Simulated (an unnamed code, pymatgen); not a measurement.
# Simulating diffraction from MgFe₄

Aim: the powder lines of MgFe4, from the structure by a short script. The structure is made up (other elements in a known structure type) and was relaxed with DFT (PBEsol) in that symmetry; it need not be stable.

Library: pymatgen 2026.9.24; kinematic powder X-ray diffraction, neutral independent atoms without anomalous dispersion, Lorentz-polarisation factor of an unpolarised beam without monochromator. For the neutron runs: kinematic powder neutron diffraction, constant wavelength, bound coherent scattering lengths of natural elements, Lorentz factor 1/(sin² θ cos θ), nuclear scattering alone.

## Run 1: X-rays of λ = 0.1173 Å

File run.py:

```python
from pymatgen.analysis.diffraction.xrd import XRDCalculator
from pymatgen.core import Lattice, Structure

s = Structure.from_spacegroup(
    "I4/mmm", Lattice.tetragonal(3.67563, 9.26806),
    ["Fe", "Fe", "Mg"],
    [[0.5, 0.5, 0.10999],
     [0.5, 0, 0.25],
     [0, 0, 0]], tol=1e-3)
print(s.composition.formula, "|", len(s), "sites | density %.3f g/cm^3" % s.density)
calc = XRDCalculator(wavelength=0.1173)
pat = calc.get_pattern(s, two_theta_range=(0, 6))
from math import pi
print("  2theta        Q        d        I  hkl")
for tt, d, i, hkls in zip(pat.x, pat.d_hkls, pat.y, pat.hkls):
    if i >= 2:
        print(f"{tt:8.3f} {2 * pi / d:8.4f} {d:8.4f} {i:8.2f}  " + " ".join("(" + " ".join(map(str, h["hkl"])) + ")x%d" % h["multiplicity"] for h in hkls))
```

```console
$ python run.py
```

```text
Mg2 Fe8 | 10 sites | density 6.569 g/cm^3
  2theta        Q        d        I  hkl
   1.450   1.3559   4.6340    27.11  (0 0 2)x2
   1.967   1.8389   3.4167    45.33  (1 0 1)x8
   2.842   2.6568   2.3650    27.86  (1 0 3)x8
   2.965   2.7718   2.2669   100.00  (1 1 2)x8
   3.658   3.4188   1.8378    67.83  (2 0 0)x4
   3.887   3.6329   1.7295    66.65  (1 1 4)x8
   3.935   3.6779   1.7084     7.67  (2 0 2)x8
   4.062   3.7963   1.6551    27.46  (1 0 5)x8
   4.153   3.8820   1.6185    11.15  (2 1 1)x16
   4.352   4.0676   1.5447     6.90  (0 0 6)x2
   4.633   4.3298   1.4512    13.06  (2 1 3)x16
   5.063   4.7318   1.3279     4.63  (1 1 6)x8
   5.173   4.8350   1.2995    22.43  (2 2 0)x4
   5.373   5.0215   1.2513     2.75  (2 2 2)x8
   5.467   5.1089   1.2299    20.72  (2 1 5)x16
   5.535   5.1729   1.2146     2.14  (3 0 1)x8
   5.686   5.3136   1.1825    11.24  (2 0 6)x8
   5.804   5.4235   1.1585     5.78  (0 0 8)x2
   5.904   5.5168   1.1389     2.83  (3 0 3)x8
   5.964   5.5731   1.1274    21.86  (3 1 2)x16
```

Run time: 1.1 s on 4 threads of Arm Neoverse V2, with other jobs on the host, peak memory 0.19 GiB.

20 lines are printed; the strongest is 112 at 2.96° (d = 2.267 Å).

## Run 2: X-rays of λ = 0.1173 Å

Changes to run.py:

```diff
@@ -6 +6 @@
-    ["Fe", "Fe", "Mg"],
+    [{"Fe": 0.8, "Ga": 0.2}, {"Fe": 0.8, "Ga": 0.2}, "Mg"],
```

```console
$ python run.py
```

```text
Mg2 Ga1.6 Fe6.4 | 10 sites | density 6.864 g/cm^3
  2theta        Q        d        I  hkl
   1.450   1.3559   4.6340    27.96  (0 0 2)x2
   1.967   1.8389   3.4167    47.13  (1 0 1)x8
   2.842   2.6568   2.3650    27.41  (1 0 3)x8
   2.965   2.7718   2.2669   100.00  (1 1 2)x8
   3.658   3.4188   1.8378    68.68  (2 0 0)x4
   3.887   3.6329   1.7295    69.31  (1 1 4)x8
   3.935   3.6779   1.7084     8.19  (2 0 2)x8
   4.062   3.7963   1.6551    27.66  (1 0 5)x8
   4.153   3.8820   1.6185    11.98  (2 1 1)x16
   4.352   4.0676   1.5447     7.25  (0 0 6)x2
   4.633   4.3298   1.4512    13.02  (2 1 3)x16
   5.063   4.7318   1.3279     4.62  (1 1 6)x8
   5.173   4.8350   1.2995    23.05  (2 2 0)x4
   5.373   5.0215   1.2513     3.00  (2 2 2)x8
   5.467   5.1089   1.2299    21.10  (2 1 5)x16
   5.535   5.1729   1.2146     2.35  (3 0 1)x8
   5.686   5.3136   1.1825    11.98  (2 0 6)x8
   5.804   5.4235   1.1585     5.95  (0 0 8)x2
   5.904   5.5168   1.1389     2.84  (3 0 3)x8
   5.964   5.5731   1.1274    22.42  (3 1 2)x16
```

Time and hardware: 1.1 s on 4 threads of Arm Neoverse V2, with other jobs on the host, peak memory 0.19 GiB.

20 lines are printed; the strongest is 112 at 2.96° (d = 2.267 Å), with Ga in place of Fe, at the fixed cell, x = 0.2.

## Run 3: X-rays of λ = 0.1173 Å

Changes to run.py:

```diff
@@ -6 +6 @@
-    [{"Fe": 0.8, "Ga": 0.2}, {"Fe": 0.8, "Ga": 0.2}, "Mg"],
+    [{"Fe": 0.7, "Ga": 0.3}, {"Fe": 0.7, "Ga": 0.3}, "Mg"],
```

```console
$ python run.py
```

```text
Mg2 Ga2.4 Fe5.6 | 10 sites | density 7.011 g/cm^3
  2theta        Q        d        I  hkl
   1.450   1.3559   4.6340    28.36  (0 0 2)x2
   1.967   1.8389   3.4167    47.99  (1 0 1)x8
   2.842   2.6568   2.3650    27.21  (1 0 3)x8
   2.965   2.7718   2.2669   100.00  (1 1 2)x8
   3.658   3.4188   1.8378    69.08  (2 0 0)x4
   3.887   3.6329   1.7295    70.58  (1 1 4)x8
   3.935   3.6779   1.7084     8.44  (2 0 2)x8
   4.062   3.7963   1.6551    27.75  (1 0 5)x8
   4.153   3.8820   1.6185    12.38  (2 1 1)x16
   4.352   4.0676   1.5447     7.42  (0 0 6)x2
   4.633   4.3298   1.4512    13.01  (2 1 3)x16
   5.063   4.7318   1.3279     4.62  (1 1 6)x8
   5.173   4.8350   1.2995    23.34  (2 2 0)x4
   5.373   5.0215   1.2513     3.12  (2 2 2)x8
   5.467   5.1089   1.2299    21.28  (2 1 5)x16
   5.535   5.1729   1.2146     2.44  (3 0 1)x8
   5.686   5.3136   1.1825    12.34  (2 0 6)x8
   5.804   5.4235   1.1585     6.04  (0 0 8)x2
   5.904   5.5168   1.1389     2.85  (3 0 3)x8
   5.964   5.5731   1.1274    22.68  (3 1 2)x16
```

It took 1.1 s on 4 threads of Arm Neoverse V2, with other jobs on the host, peak memory 0.19 GiB.

20 lines are printed; the strongest is 112 at 2.96° (d = 2.267 Å), with Ga in place of Fe, at the fixed cell, x = 0.3.

## Run 4: X-rays of λ = 0.1173 Å

Changes to run.py:

```diff
@@ -6 +6 @@
-    [{"Fe": 0.7, "Ga": 0.3}, {"Fe": 0.7, "Ga": 0.3}, "Mg"],
+    [{"Fe": 0.5, "Ga": 0.5}, {"Fe": 0.5, "Ga": 0.5}, "Mg"],
```

```console
$ python run.py
```

```text
Mg2 Ga4 Fe4 | 10 sites | density 7.306 g/cm^3
  2theta        Q        d        I  hkl
   1.450   1.3559   4.6340    29.13  (0 0 2)x2
   1.967   1.8389   3.4167    49.63  (1 0 1)x8
   2.842   2.6568   2.3650    26.82  (1 0 3)x8
   2.965   2.7718   2.2669   100.00  (1 1 2)x8
   3.658   3.4188   1.8378    69.84  (2 0 0)x4
   3.887   3.6329   1.7295    73.01  (1 1 4)x8
   3.935   3.6779   1.7084     8.92  (2 0 2)x8
   4.062   3.7963   1.6551    27.92  (1 0 5)x8
   4.153   3.8820   1.6185    13.16  (2 1 1)x16
   4.352   4.0676   1.5447     7.74  (0 0 6)x2
   4.633   4.3298   1.4512    12.98  (2 1 3)x16
   5.063   4.7318   1.3279     4.62  (1 1 6)x8
   5.173   4.8350   1.2995    23.89  (2 2 0)x4
   5.373   5.0215   1.2513     3.35  (2 2 2)x8
   5.467   5.1089   1.2299    21.62  (2 1 5)x16
   5.535   5.1729   1.2146     2.64  (3 0 1)x8
   5.686   5.3136   1.1825    13.02  (2 0 6)x8
   5.804   5.4235   1.1585     6.19  (0 0 8)x2
   5.904   5.5168   1.1389     2.86  (3 0 3)x8
   5.964   5.5731   1.1274    23.18  (3 1 2)x16
```

Time and hardware: 1.1 s on 4 threads of Arm Neoverse V2, with other jobs on the host, peak memory 0.19 GiB.

20 lines are printed; the strongest is 112 at 2.96° (d = 2.267 Å), with Ga in place of Fe, at the fixed cell, x = 0.5.

## Run 5: neutrons of λ = 2.41 Å

run.py:

```python
from pymatgen.analysis.diffraction.neutron import NDCalculator
from pymatgen.core import Lattice, Structure

s = Structure.from_spacegroup(
    "I4/mmm", Lattice.tetragonal(3.67563, 9.26806),
    ["Fe", "Fe", "Mg"],
    [[0.5, 0.5, 0.10999],
     [0.5, 0, 0.25],
     [0, 0, 0]], tol=1e-3)
print(s.composition.formula, "|", len(s), "sites | density %.3f g/cm^3" % s.density)
calc = NDCalculator(wavelength=2.41)
pat = calc.get_pattern(s, two_theta_range=(5, 120))
print("2theta      d       I   hkl x multiplicity")
for tt, d, i, hkls in zip(pat.x, pat.d_hkls, pat.y, pat.hkls):
    if i >= 2:
        print("%7.3f %7.4f %7.2f  " % (tt, d, i) + " ".join("(" + " ".join(map(str, h["hkl"])) + ")x%d" % h["multiplicity"] for h in hkls))
```

```console
$ python run.py
```

```text
Mg2 Fe8 | 10 sites | density 6.569 g/cm^3
2theta      d       I   hkl x multiplicity
 30.144  4.6340   11.80  (0 0 2)x2
 41.302  3.4167   22.43  (1 0 1)x8
 55.243  2.5991    2.35  (1 1 0)x4
 61.264  2.3650   29.02  (1 0 3)x8
 64.223  2.2669  100.00  (1 1 2)x8
 81.941  1.8378   88.80  (2 0 0)x4
 88.329  1.7295   85.88  (1 1 4)x8
 89.716  1.7084    8.74  (2 0 2)x8
 93.449  1.6551   46.41  (1 0 5)x8
 96.233  1.6185   14.11  (2 1 1)x16
102.539  1.5447   11.37  (0 0 6)x2
112.274  1.4512   33.74  (2 1 3)x16
113.625  1.4399    3.63  (2 0 4)x8
```

It took 1.1 s on 4 threads of Arm Neoverse V2, with other jobs on the host, peak memory 0.19 GiB.

13 lines are printed; the strongest is 112 at 64.22° (d = 2.267 Å).

**Reading.** The cell of run 1 is tetragonal, I4/mmm. All indices obey h+k+l=2n, so the lattice is body-centred (I). The space group sets no further condition on zones or rows. Absences alone leave I4, I-4, I4/m, I422, I4mm, I-4m2, I-42m and I4/mmm; intensities must choose among them.

[Logs are printed without paths, hosts, clocks, repeated set-up lines and the standing remarks that a program may print on its own settings, such as how far it seeks lower states.]

[A formula made up here can match a known compound.]
